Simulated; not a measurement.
# From HSE06 to G0W0: ZrSeS (1T monolayer)

Wanted: the gap of ZrSeS (1T monolayer) with a many-body correction, and the time that it takes.

Method: HSE06, then G0W0 on it, plane waves, PAW, in the unnamed code.

## (1) Starting point

The cell holds 3 atoms: 1 Zr, 1 S and 1 Se. Cell: a = 3.659 Å, b = 3.659 Å, c = 29.300 Å, α = 90.0°, β = 90.0°, γ = 120.0°. Vacuum lies along c.

Coordinates:

```cif
data_structure
_symmetry_space_group_name_H-M 'P 1'
_symmetry_Int_Tables_number 1
_cell_length_a 3.6594
_cell_length_b 3.6594
_cell_length_c 29.3000
_cell_angle_alpha 90.000
_cell_angle_beta 90.000
_cell_angle_gamma 120.000
_cell_volume 339.79
loop_
_atom_site_label
_atom_site_type_symbol
_atom_site_fract_x
_atom_site_fract_y
_atom_site_fract_z
_atom_site_occupancy
Zr1 Zr 0.00000 0.00000 0.50406 1
S2 S 0.33333 0.66667 0.55183 1
Se3 Se 0.66667 0.33333 0.44817 1
```

The structure was relaxed with PBEsol-D3(BJ). The runs that relaxed it are not among those shown. The Coulomb interaction is cut off across the vacuum.

The logs state that the PAW files were generated under PBE.

## (2) HSE06 levels on the mesh and at listed points

HSE06 mixes in a quarter of exact exchange at short range.

This step: DFT, HSE06, plane waves, PAW; PAW set soft_1.

input.yaml

```yaml
crystal:
  lattice:
    - [3.6593573383, 0.0, 0.0]
    - [-1.8296786691, 3.1690964165, 0.0]
    - [0.0, 0.0, 29.3]
  atoms:
    - { symbol: Zr, position: [0.0, 0.0, 0.5040605163] }
    - { symbol: S, position: [0.3333333333, 0.6666666667, 0.5518313678] }
    - { symbol: Se, position: [0.6666666667, 0.3333333333, 0.4481686322] }
  periodic: [true, true, false]
kpoints:
  mp_grid: { grid: [6, 6, 1] }
  band_path:
    path: [[0.0, 0.0, 0.0], [0.5, 0.0, 0.0], [0.3333333333, 0.3333333333, 0.0]]
    npoints: 1
hamiltonian:
  xc: hse06
  pseudopotentials: { kind: paw, paw: { folder: soft_1 } }
scf:
  occupations: { method: fixed }
  n_extra_bands: 5
output:
  eigenvalues: true
```

Run with:

```console
$ dft run input.yaml --threads 4 --pin off --max-ram 17510MiB --backend cpu --events-out ev --progress --plain --runs-dir out
```

Numbers of over 12 decimals in the logs are rounded to 6 here.

What it wrote:

```text
scf.n_extra_bands = 5 over 17 filled bands (N_el = 34.0): the run solves 22 bands
Engine: dft, aarch64-unknown-linux-gnu
Pseudopotentials: kind: paw
Pseudopotential: Zr, paw, valence charge 12, recommended cutoff 420 eV (normal), soft_1/Zr.paw
Pseudopotential: S, paw, valence charge 6, recommended cutoff 420 eV (normal), soft_1/S.paw
Pseudopotential: Se, paw, valence charge 16, recommended cutoff 420 eV (normal), soft_1/Se.paw
Functional definition: HSE06
  parameter a = 0.25
  parameter omega = 0.11/bohr
  exchange = pbe_x - a*pbe_x_sr(omega) + a*exact_x_sr(omega)
  correlation = pbe_c
davidson cushion auto → on  (no smearing: the cushion is to keep the highest requested band from converging to the state above it; pin scf.eigensolver.cushion to override)
Crystal: 3 atoms, lattice volume = 339.788 Å³
Basis set: ecut = 420 eV, 6577 PW (Γ)
Bands: 22, of which v1, the nominal top of the filled ones, is band 17 counted from 1 (16 counted from 0)
Symmetry: 6 space group operations
Space group: P3m1 (ITA 156), of the structure as read, at distance tolerance 7.0e-5 Å
k-points: 7 of 36 (time reversal used)
Non-local potential: Zr, projectors of the file, l = 0: 3, l = 1: 2, l = 2: 2, l = 3: 1
Non-local potential: S, projectors of the file, l = 0: 2, l = 1: 2, l = 2: 1
Non-local potential: Se, projectors of the file, l = 0: 2, l = 1: 2, l = 2: 3, l = 3: 1
PAW form: soft (Blöchl's): semilocal exchange-correlation on the pseudo side does not see the compensation charge
PAW frozen core: Zr, regenerated for the run's functional, and the local potential with it (the file was generated under x = pbe(κ = 0.804, μ = 0.219515), c = pbe(β = 0.066725))
PAW frozen core: S, regenerated for the run's functional, and the local potential with it (the file was generated under x = pbe(κ = 0.804, μ = 0.219515), c = pbe(β = 0.066725))
PAW frozen core: Se, regenerated for the run's functional, and the local potential with it (the file was generated under x = pbe(κ = 0.804, μ = 0.219515), c = pbe(β = 0.066725))
PAW one-centre angular grid: Zr, 590 points (default); XC on 64 Gauss nodes
PAW one-centre angular grid: S, 110 points (default); XC on 64 Gauss nodes
PAW one-centre angular grid: Se, 590 points (default); XC on 64 Gauss nodes
Initial density: superposition of atomic densities (neutral atoms: chi_scale 0, normalization atom)
Initial wavefunctions: pseudopotential atomic-orbital guess
Functional: x = pbe(κ = 0.804, μ = 0.219515), c = pbe(β = 0.066725), warm-up for x = pbe(κ = 0.804, μ = 0.219515) + 0.25 (exact − pbe) at short range (hse, ω = 0.207870 Å⁻¹), c = pbe(β = 0.066725); HSE06 as pw.x's `hse` composes it (authors' and Libxc's form: `xc: wpbeh`)
iter 1 solved again at ethr=6.27e-3 eV; its pass at ethr=1.00e-1 eV (dr2=2.13e0 eV) is discarded
SCF iter   1: F=—  HF=-10559.953892 eV  |F-HF|=—  |Δ(HF+E_count)|=         —  Δρ=2.01e-2  dr2=2.14e0  ethr=6.27e-3  ⟨swp⟩=4.7  Hψ=855  notcnv=0
preconditioner: auto → none  [insulator: Δε(μ)=1.156 eV  Ē_g=8.789 eV  n_scr=16 (ndim 8)  ℏωp=8.1 eV  f_vac=0.759]
SCF iter   2: F=—  HF=-10559.410398 eV  |F-HF|=—  |Δ(HF+E_count)|=   5.43e-1  Δρ=9.69e-3  dr2=5.80e-1  ethr=6.27e-3  ⟨swp⟩=3.0  Hψ=426  notcnv=0
SCF iter   3: F=—  HF=-10559.431080 eV  |F-HF|=—  |Δ(HF+E_count)|=   2.07e-2  Δρ=6.61e-3  dr2=7.35e-1  ethr=1.71e-3  ⟨swp⟩=4.4  Hψ=430  notcnv=0  defer=3
SCF iter   4: F=—  HF=-10559.353967 eV  |F-HF|=—  |Δ(HF+E_count)|=   7.71e-2  Δρ=4.18e-3  dr2=1.82e-1  ethr=1.71e-3  ⟨swp⟩=3.6  Hψ=375  notcnv=0
SCF iter   5: F=—  HF=-10559.330158 eV  |F-HF|=—  |Δ(HF+E_count)|=   2.38e-2  Δρ=2.33e-3  dr2=2.00e-2  ethr=5.36e-4  ⟨swp⟩=3.0  Hψ=371  notcnv=0
SCF iter   6: F=—  HF=-10559.330490 eV  |F-HF|=—  |Δ(HF+E_count)|=   3.32e-4  Δρ=9.45e-4  dr2=2.51e-3  ethr=5.88e-5  ⟨swp⟩=3.4  Hψ=382  notcnv=0
iter 7 solved again at ethr=4.61e-7 eV; its pass at ethr=7.39e-6 eV (dr2=1.57e-4 eV) is discarded
SCF iter   7: F=—  HF=-10559.330804 eV  |F-HF|=—  |Δ(HF+E_count)|=   3.14e-4  Δρ=2.66e-4  dr2=1.63e-4  ethr=4.61e-7  ⟨swp⟩=4.0  Hψ=839  notcnv=0  defer=1
SCF iter   8: F=-10559.330834 eV  HF=-10559.330836 eV  |F-HF|=1.58e-6  |Δ(HF+E_count)|=   3.21e-5  Δρ=7.72e-5  dr2=1.24e-5  ethr=4.61e-7  ⟨swp⟩=2.9  Hψ=353  notcnv=0
SCF 1 stopped early in 8 iterations: F = -10559.330834 eV  dr2 = 1.24e-5
  greatest PAW one-centre occupation: 1.000 electrons in one spin orbital (limit 2), on the Se atom at site 2 (counted from 0), in its partial waves of l = 2
Initial density: handed on by an earlier stage of this run
Initial wavefunctions: those handed on with the density
Functional: x = pbe(κ = 0.804, μ = 0.219515) + 0.25 (exact − pbe) at short range (hse, ω = 0.207870 Å⁻¹), c = pbe(β = 0.066725); HSE06 as pw.x's `hse` composes it (authors' and Libxc's form: `xc: wpbeh`)
Exchange kernel: α = 0.2500, screened, ω = 0.2079 Å⁻¹, Wigner–Seitz truncation, v(0) = 1046.4173 eV·Å³, q-mesh 6×6×1, nearest image of the exchange supercell L = 21.96 Å, pair-density grid 18×18×125, without the augmentation charges, whose exchange is taken in its separable form by FFT convolution over the k-point mesh (sized by the pseudopotential files, 24×24×200 at the most), smooth part of the exact exchange by density-matrix convolution
Frozen-core exchange: fock
[...]
preconditioner: auto → none  [insulator: Δε(μ)=1.407 eV  Ē_g=9.808 eV  n_scr=16 (ndim 8)  ℏωp=8.1 eV  f_vac=0.769]
[...]
SCF iter   3: F=—  HF=-10563.971851 eV  |F-HF|=—  |Δ(HF+E_count)|=   5.95e-2  Δρ=1.51e-3  dr2=1.26e-2  ethr=3.65e-7  ⟨swp⟩=7.9  Hψ=773  notcnv=0  defer=5
SCF iter   4: F=—  HF=-10563.980024 eV  |F-HF|=—  |Δ(HF+E_count)|=   8.17e-3  Δρ=3.29e-4  dr2=4.89e-4  ethr=3.65e-7  ⟨swp⟩=5.4  Hψ=644  notcnv=0
SCF iter   5: F=—  HF=-10563.980326 eV  |F-HF|=—  |Δ(HF+E_count)|=   3.03e-4  Δρ=2.09e-4  dr2=3.53e-4  ethr=3.65e-7  ⟨swp⟩=4.3  Hψ=537  notcnv=0
SCF iter   6: F=—  HF=-10563.980253 eV  |F-HF|=—  |Δ(HF+E_count)|=   7.36e-5  Δρ=6.61e-5  dr2=2.07e-5  ethr=3.65e-7  ⟨swp⟩=3.1  Hψ=417  notcnv=0
SCF iter   7: F=-10563.980250 eV  HF=-10563.980251 eV  |F-HF|=8.84e-7  |Δ(HF+E_count)|=   1.40e-6  Δρ=1.18e-5  dr2=4.55e-6  ethr=5.07e-8  ⟨swp⟩=4.0  Hψ=449  notcnv=0
SCF 2 stopped early in 7 iterations: F = -10563.980250 eV  dr2 = 4.55e-6
hybrid outer 1: dexx = +1.372e-2 eV, tail = 7.66e-5 eV
Exchange kernel: α = 0.2500, screened, ω = 0.2079 Å⁻¹, Wigner–Seitz truncation, v(0) = 1046.4173 eV·Å³, q-mesh 6×6×1, nearest image of the exchange supercell L = 21.96 Å, pair-density grid 18×18×125, without the augmentation charges, whose exchange is taken in its separable form by FFT convolution over the k-point mesh (sized by the pseudopotential files, 24×24×200 at the most), smooth part of the exact exchange by density-matrix convolution
Frozen-core exchange: fock
SCF iter   1: F=—  HF=-10563.980363 eV  |F-HF|=—  |Δ(HF+E_count)|=         —  Δρ=3.07e-5  dr2=8.66e-6  ethr=1.13e-6  ⟨swp⟩=2.4  Hψ=346  notcnv=0
preconditioner: auto → none  [insulator: Δε(μ)=1.228 eV  Ē_g=9.617 eV  n_scr=16 (ndim 8)  ℏωp=8.1 eV  f_vac=0.769]
SCF iter   2: F=—  HF=-10563.980363 eV  |F-HF|=—  |Δ(HF+E_count)|=   3.13e-7  Δρ=1.64e-5  dr2=1.35e-6  ethr=2.08e-8  ⟨swp⟩=4.3  Hψ=502  notcnv=0
SCF iter   3: F=—  HF=-10563.980364 eV  |F-HF|=—  |Δ(HF+E_count)|=   5.22e-7  Δρ=8.93e-6  dr2=3.37e-7  ethr=3.38e-9  ⟨swp⟩=4.4  Hψ=441  notcnv=0  defer=2
iter 4 solved again at ethr=2.11e-11 eV; its pass at ethr=7.86e-10 eV (dr2=7.16e-9 eV) is discarded
SCF iter   4: F=-10563.980364 eV  HF=-10563.980364 eV  |F-HF|=8.66e-9  |Δ(HF+E_count)|=   6.52e-8  Δρ=1.86e-6  dr2=1.42e-8  ethr=2.11e-11  ⟨swp⟩=3.9  Hψ=824  notcnv=0  defer=1
SCF 3 converged in 4 iterations: F = -10563.980364 eV  dr2 = 1.42e-8
hybrid outer 2: dexx = +1.037e-6 eV, tail = 5.70e-8 eV, Δε = 2.36e-3 eV (about 1.17e-4 eV left of the loop's levels)
the search or the solves at the SCF's close seem to have found levels that the self-consistency loop had missed (the run counts 1). By its estimate they hold under 1e-12 electrons; where the run keeps them, the occupations were computed again with them
NSCF: frozen V_eff on 3 k-points
hybrid SCF converged: 2 outer / 11 inner (+8 warm-up), last move |dexx| = 1.04e-6 eV, tail = 5.70e-8 eV
Stability not checked: this state was not tested for a lower state beside it, because the functional holds exact exchange (a hybrid, or Hartree-Fock), whose exchange loop this test does not read (fock_operator; see scf.lower_state_search)
Free energy (F): -10563.980364 eV
Frozen-core exchange: fock
Harris-Foulkes:  -10563.980364 eV  (|F-HF|=8.66e-9)
Internal energy: -10563.980364 eV  (E = F + TS)
E sigma→0 (E₀):  -10563.980364 eV
Fermi energy:    -6.253344 eV
--- Per-component energies (eV) ---
  E_band       = -1086.103573
  E_kinetic    = 532.132509
  E_local      = -56522.632181  (includes V_loc(G=0)·N_el)
  E_nonlocal   = -249.935054
  E_hartree    = 27939.535329
  E_xc         = -265.893362
  E_vxc        = -286.265694  (∫ρ·V_xc dr)
  E_exx        = -111.221105  (= α·E_x^exact, valence–valence)
  E_paw        = -5656.973197  (= ΣΔE_a)
  E_vpaw       = -216.025434  (= ΣTr[D̂ρ^β])
  E_aug_tail   = -0.000404  (compensation charges beyond the density's cutoff)
  E_ewald      = 23772.565524
  E_core_change = -1.558423  (= ΣΔE_core)
  E_smearing   = -0.000000  (= −TS)
  E_closure    = 0.000000  (closes the sum)
  Σ components = -10563.980364   (vs F -10563.980364, Δ=-1.82e-12)
--- Band table (eV; the first three rows and the last of 7) ---
  k-point 0: bands = [... 13 lower, -9.5663, -7.7099, -6.2533, -6.2533, -4.2496, -4.2496, -3.4157, -0.6441, ... 1 higher]
  k-point 1: bands = [... 13 lower, -9.4406, -8.0467, -7.1951, -6.9354, -4.3054, -3.3966, -2.9580, -1.4677, ... 1 higher]
  k-point 2: bands = [... 13 lower, -9.4353, -9.3704, -7.6577, -7.4269, -4.8120, -2.5829, -2.3457, -0.6459, ... 1 higher]
  k-point 6: bands = [... 13 lower, -10.1679, -8.9316, -8.6363, -8.6114, -3.3178, -2.8315, -2.5503, -0.6348, ... 1 higher]
  the weakly bound empty levels are not read free of the cell's end (exact_exchange)
```

Run time: 91 s. Hardware: 4 threads of Arm Neoverse V1, shared host; peak memory 4.8 GiB; 5.6 min of CPU time.

This step gave:

| Property | Result |
| --- | --- |
| gap | 1.229 eV |
| valence top at | Γ |
| conduction bottom at | M |
| least direct gap | 2.004 eV |
| cell height | 29.30 Å |
| thickness between outer atoms | 3.037 Å |
| ionisation potential (top face) | 6.214 eV |
| electron affinity (top face) | 4.985 eV |
| exact-exchange fraction | 0.25 |

Over mesh and listed points the gap is 1.229 eV, from k = Γ to k = (0.500, 0.000, 0.000). The least direct gap found is 2.004 eV, at k = Γ.

(Part 1 of 2 ends here.)

[Paths, hosts, dates, memory and timing lines, banners, echoed tables and standing remarks are left out of the program output.]

[Logs are printed without paths, hosts, clocks, repeated set-up lines and the standing remarks that a program may print on its own settings, such as how far it seeks lower states.]

[Runs of the session that timed out or met a known fault of the program may be left out.]

[Cells called generated may have been cut or substituted from an entry of the Crystallography Open Database or the Materials Project.]

[Hosts, paths, dates, database ids (printed as entryN), source tags and the programs' standing remarks are cut or masked in the printed files.]
